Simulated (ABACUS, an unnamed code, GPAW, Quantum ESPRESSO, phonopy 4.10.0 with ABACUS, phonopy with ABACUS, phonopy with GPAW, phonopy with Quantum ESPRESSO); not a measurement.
# K3Al (Pm-3m): modes at Γ in several programs, part 3 of 3

Wanted: relaxed cell and Γ modes of K3Al (Pm-3m), from more than one program.

Quantum ESPRESSO 7.5; DFT PBE, scalar-relativistic, plane waves, JTH PAW pseudopotentials (first level; the others are named where they enter).

So far, lowest optical zone-centre mode (cm⁻¹): step 5 (force constants by phonopy, Quantum ESPRESSO PBE (own cell)) 54.4; step 8 (from forces to phonons, GPAW PBE (own cell)) 54.5.

The structure was built from a prototype and need not be the compound's stable phase.

## (11) Forces on displaced atoms, ABACUS PBE (own cell)

Level of this step: DFT PBE, scalar-relativistic, plane waves, PseudoDojo norm-conserving pseudopotentials (ABACUS).

Input file forces.py:

```python
import os
import numpy as np
from ase.io import read, write
import re
import subprocess
from ase.calculators.calculator import Calculator, all_changes
from ase.data import atomic_masses, atomic_numbers
from ase.units import Bohr, GPa
from glob import glob

INPUT = """INPUT_PARAMETERS
calculation scf
basis_type pw
dft_functional pbe
ecutwfc 66.0
pseudo_dir ../pseudo
smearing_method fd
smearing_sigma 0.00735
scf_thr 1e-10
scf_nmax 200
mixing_type broyden
mixing_beta 0.5
symmetry 1
cal_force 1
cal_stress 0
"""
KPT = "K_POINTS\n0\nGamma\n8 8 8 0 0 0\n"


class Abacus(Calculator):
    implemented_properties = ['energy', 'free_energy', 'forces', 'stress']

    def calculate(self, atoms=None, properties=None, system_changes=all_changes):
        super().calculate(atoms, properties, system_changes)
        a, d = self.atoms, self.directory
        elements = list(dict.fromkeys(a.symbols))
        stru = 'ATOMIC_SPECIES\n' + ''.join(f'{e} {atomic_masses[atomic_numbers[e]]:.4f} {e}.upf\n' for e in elements)
        stru += f'\nLATTICE_CONSTANT\n{1 / Bohr:.10f}\n\nLATTICE_VECTORS\n' + ''.join('%.10f %.10f %.10f\n' % tuple(v) for v in a.cell)
        stru += '\nATOMIC_POSITIONS\nDirect\n'
        for e in elements:
            x = a.get_scaled_positions(wrap=False)[a.symbols == e]
            stru += f'\n{e}\n0.0\n{len(x)}\n' + ''.join('%.10f %.10f %.10f 1 1 1\n' % tuple(v) for v in x)
        os.makedirs(d, exist_ok=True)
        for name, text in (('INPUT', INPUT), ('KPT', KPT), ('STRU', stru)):
            open(f'{d}/{name}', 'w').write(text)
        subprocess.run('abacus > abacus.out', shell=True, cwd=d, check=True)
        log = open(f'{d}/OUT.ABACUS/running_scf.log').read()
        if 'convergence has not been achieved' in log:
            raise RuntimeError('SCF not converged')
        rows = lambda head, n, k: np.array([l.split()[-3:] for l in log.split(head)[-1].split('\n') if len(l.split()) == k and re.search(r'\d\.\d', l)][:n], float)
        self.results['energy'] = self.results['free_energy'] = float(re.findall(r'!FINAL_ETOT_IS\s+(\S+)', log)[-1])
        self.results['forces'] = rows('TOTAL-FORCE (eV/Angstrom)', len(a), 4)
        if 'TOTAL-STRESS' in log:
            self.results['stress'] = -rows('TOTAL-STRESS (KBAR)', 3, 3).flat[[0, 4, 8, 5, 2, 1]] * 0.1 * GPa


def calculator(label):
    return Abacus(directory=label)

forces = []
for name in sorted(glob('POSCAR-*')):
    atoms = read(name, format='vasp')
    atoms.calc = calculator(name.replace('POSCAR', 'disp'))
    forces.append(atoms.get_forces())
    print(name, 'energy', round(atoms.get_potential_energy(), 6), 'eV  largest force', round(float(abs(forces[-1]).max()), 5), 'eV/A', flush=True)
np.save('forces.npy', np.array(forces))
```

Input file POSCAR:

```
Al K 
 1.0000000000000000
     5.7698913999999997    0.0000000000000000    0.0000000000000000
     0.0000000000000000    5.7698913999999997    0.0000000000000000
     0.0000000000000000    0.0000000000000000    5.7698913999999997
 Al  K  
   1   3
Direct
  0.0000000000000000  0.0000000000000000  0.0000000000000000
  0.0000000000000000  0.5000000000000000  0.5000000000000000
  0.5000000000000000  0.0000000000000000  0.5000000000000000
  0.5000000000000000  0.5000000000000000  0.0000000000000000
```

Input file displace.py:

```python
import phonopy
from phonopy.interface.calculator import read_crystal_structure, write_supercells_with_displacements

cell, info = read_crystal_structure('POSCAR', interface_mode='vasp')
ph = phonopy.Phonopy(cell, supercell_matrix=[1, 1, 1], primitive_matrix='P')
ph.generate_displacements(distance=0.02)
write_supercells_with_displacements('vasp', ph.supercell, ph.supercells_with_displacements)
ph.save('phonopy_disp.yaml')
print(len(ph.supercells_with_displacements), 'displaced supercells of', len(ph.supercell), 'atoms')
```

On the command line:

```
> python displace.py
> OMP_NUM_THREADS=2 python forces.py
```

Log:

```text
Info: Local MPI proc number: 1,OpenMP thread number: 2,Total thread number: 2,Local thread limit: 48
POSCAR-001 energy -2515.364777 eV  largest force 0.00902 eV/A
Info: Local MPI proc number: 1,OpenMP thread number: 2,Total thread number: 2,Local thread limit: 48
POSCAR-002 energy -2515.364684 eV  largest force 0.01779 eV/A
```

Numbers from this step:

- net force left over, by displaced cell: 0, 0 eV/Å

The largest force components lie between 0.0090 and 0.018 eV/Å.

## (12) From forces to phonons, ABACUS PBE (own cell)

Input file phonons.py:

```python
import numpy as np
import phonopy

ph = phonopy.load('phonopy_disp.yaml', produce_fc=False, is_nac=False)
f = np.load('forces.npy')
ph.forces = f - f.mean(axis=1, keepdims=True)
ph.produce_force_constants()
ph.symmetrize_force_constants()
ph.run_qpoints([[0, 0, 0]])
print('THz', np.round(ph.qpoints.frequencies[0], 3))
ph.set_irreps([0, 0, 0], degeneracy_tolerance=0.05)
ph.show_irreps()
```

On the command line:

```
> python phonons.py
```

Log:

```text
THz [-0.     0.     0.     1.638  1.638  1.638  2.232  2.232  2.232  3.419
  3.419  3.419]

-------------------------------
  Irreducible representations
-------------------------------
q-point: [0. 0. 0.]
Point group: m-3m
Point group at q-point: m-3m

Original rotation matrices:

     1         2         3         4         5         6
 --------  --------  --------  --------  --------  --------
  1  0  0  -1  0  0   0 -1  0   0  1  0  -1  0  0   1  0  0
  0  1  0   0 -1  0   1  0  0  -1  0  0   0 -1  0   0  1  0
  0  0  1   0  0 -1   0  0  1   0  0 -1   0  0  1   0  0 -1

     7         8         9        10        11        12
 --------  --------  --------  --------  --------  --------
[...]
13        14        15        16        17        18
 --------  --------  --------  --------  --------  --------
[...]
37        38        39        40        41        42
[...]
43        44        45        46        47        48
[...]
Transformation matrix:

 1.000  0.000  0.000
 0.000  1.000  0.000
 0.000  0.000  1.000
[...]
C4^2       sgh       C2        sgd       C3        S6
[...]
C2        sgd       C3        S6        C4        S4
[...]
C3        S6        C2        sgd       C3        S6
[...]
C4        S4        C3        S6        C4        S4
[...]
C3        S6        C2        sgd       C3        S6
 --------  --------  --------  --------  --------  --------
[...]
C2        sgd       C3        S6        C4        S4
 --------  --------  --------  --------  --------  --------
[...]
0  0 -1   0  0  1   0  0 -1   0  0  1   0  0 -1   0  0  1
  0 -1  0   0  1  0  -1  0  0   1  0  0   0  1  0   0 -1  0

Character table:

  1 (  -0.000): T1u
    ( 3,   0.0) ( 3, 180.0) ( 1,   0.0) ( 1, 180.0) ( 1, 180.0) ( 1,   0.0)
    ( 1,   0.0) ( 1, 180.0) ( 1, 180.0) ( 1,   0.0) ( 1, 180.0) ( 1,   0.0)
    ( 1, 180.0) ( 1,   0.0) ( 1, 180.0) ( 1,   0.0) ( 0,   0.0) ( 0,   0.0)
[...]
4 (   1.638): T2u
[...]
7 (   2.232): T1u
[...]
10 (   3.419): T1u
[...]
( 0,   0.0) ( 0,   0.0) ( 1, 180.0) ( 1,   0.0) ( 0,   0.0) ( 0,   0.0)
    ( 1, 180.0) ( 1,   0.0) ( 0,   0.0) ( 0,   0.0) ( 1,   0.0) ( 1, 180.0)
```

Numbers from this step:

| Item | Value |
| --- | --- |
| highest optical zone-centre mode (no LO-TO term) | 114.0 cm⁻¹ |
| lowest optical zone-centre mode | 54.65 cm⁻¹ |

No LO-TO term; unit eigenvectors of the mass-weighted matrix. The modes at Γ (shares of kinetic energy by element, %):

| mode | frequency (cm⁻¹) | symmetry | Al % | K % |
| --- | --- | --- | --- | --- |
| 1 | 0.0 | T1u | 19 | 81 |
| 2 | 0.0 | T1u | 19 | 81 |
| 3 | 0.0 | T1u | 19 | 81 |
| 4 | 54.6 | T2u | 0 | 100 |
| 5 | 54.6 | T2u | 0 | 100 |
| 6 | 54.6 | T2u | 0 | 100 |
| 7 | 74.4 | T1u | 81 | 19 |
| 8 | 74.4 | T1u | 81 | 19 |
| 9 | 74.4 | T1u | 81 | 19 |
| 10 | 114.0 | T1u | 1 | 99 |
| 11 | 114.0 | T1u | 1 | 99 |
| 12 | 114.0 | T1u | 1 | 99 |

The highest optical mode goes from 113.8 cm⁻¹ in the first level to 114.0 cm⁻¹ in its own cell, of the same volume.

## (13) The two compared: Quantum ESPRESSO PBE JTH PAW 40 (own cell) and ABACUS PBE PseudoDojo 66 (own cell)

Modes are paired by rank here, not by symmetry.

Worked out from the results:

- root-mean-square difference: 0.25 cm⁻¹
- largest difference: 0.27 cm⁻¹

Mode numbers are those of the first run; the acoustic modes at Γ are left out. Frequencies side by side, by row:

| q (reciprocal lattice) | mode | Quantum ESPRESSO PBE JTH PAW 40 (own cell) (cm⁻¹) | ABACUS PBE PseudoDojo 66 (own cell) (cm⁻¹) |
| --- | --- | --- | --- |
| 0 0 0 | 4 | 54.41 | 54.65 |
| 0 0 0 | 5 | 54.41 | 54.65 |
| 0 0 0 | 6 | 54.41 | 54.65 |
| 0 0 0 | 7 | 74.68 | 74.44 |
| 0 0 0 | 8 | 74.68 | 74.44 |
| 0 0 0 | 9 | 74.68 | 74.44 |
| 0 0 0 | 10 | 113.8 | 114 |
| 0 0 0 | 11 | 113.8 | 114 |
| 0 0 0 | 12 | 113.8 | 114 |

The largest difference on the solved modes is 0.27 cm⁻¹, 0.24 % of the first level's highest frequency.

## (14) The ladder

Results are set side by side.

Optical modes at the zone centre, no LO-TO term. Levels:

| level | volume (Å³/atom) | highest (cm⁻¹) | median (cm⁻¹) | lowest optical (cm⁻¹) | imaginary modes |
| --- | --- | --- | --- | --- | --- |
| Quantum ESPRESSO PBE JTH PAW 40 (own cell) | 48.02 | 113.8 | 74.7 | 54.4 | 0 |
| GPAW PBE 600 (own cell) | 47.89 | 113.9 | 74.7 | 54.5 | 0 |
| ABACUS PBE PseudoDojo 66 (own cell) | 48.02 | 114 | 74.4 | 54.6 | 0 |

The highest mode spans 113.8 to 114.0 cm⁻¹ over the rows.

## (15) Outcome

* space group after relaxation: Pm-3m
* highest and lowest optical mode, Quantum ESPRESSO PBE JTH PAW 40 (own cell): 114 and 54 cm⁻¹
* highest and lowest optical mode, GPAW PBE 600 (own cell): 114 and 54 cm⁻¹
* highest and lowest optical mode, ABACUS PBE PseudoDojo 66 (own cell): 114 and 55 cm⁻¹
* highest optical zone-centre mode (no LO-TO term) (first level): 113.8 cm⁻¹

What this shows: With Quantum ESPRESSO PBE the optical modes of K3Al at the zone centre run from 54 to 114 cm⁻¹, so it is stable at Γ. Each in its own relaxed cell, GPAW PBE 600 misses Quantum ESPRESSO PBE JTH PAW 40 by 0.070 %, and ABACUS PBE PseudoDojo 66, the farthest, misses it by 0.22 % of its highest frequency (root mean square). GPAW PBE 600 (own cell) and ABACUS PBE PseudoDojo 66 (own cell) stand 0.19 % apart by the same measure. Where modes are paired by rank, a crossing of modes can hide larger changes than these shares show. No row of the table has an imaginary mode at the zone centre; other wavevectors were not solved. These are harmonic frequencies at zero temperature: anharmonic shifts and linewidths and thermal expansion are left out. In a metal the frequencies hang on the k mesh and the smearing, most of all near Kohn anomalies. The structure is a hypothetical one, built on a prototype. The electrons are smeared by 0.1 eV in the forces, which acts like an electron temperature; in a metal or semimetal, modes can move by several per cent with it and with the k mesh.

[Host names and launcher messages were left out of these logs when they were recorded.]

[Logs are printed without paths, hosts, clocks, repeated set-up lines and the standing remarks that a program may print on its own settings, such as how far it seeks lower states.]

[Hosts, paths, dates, database ids (printed as entryN), source tags and the programs' standing remarks are cut or masked in the printed files.]
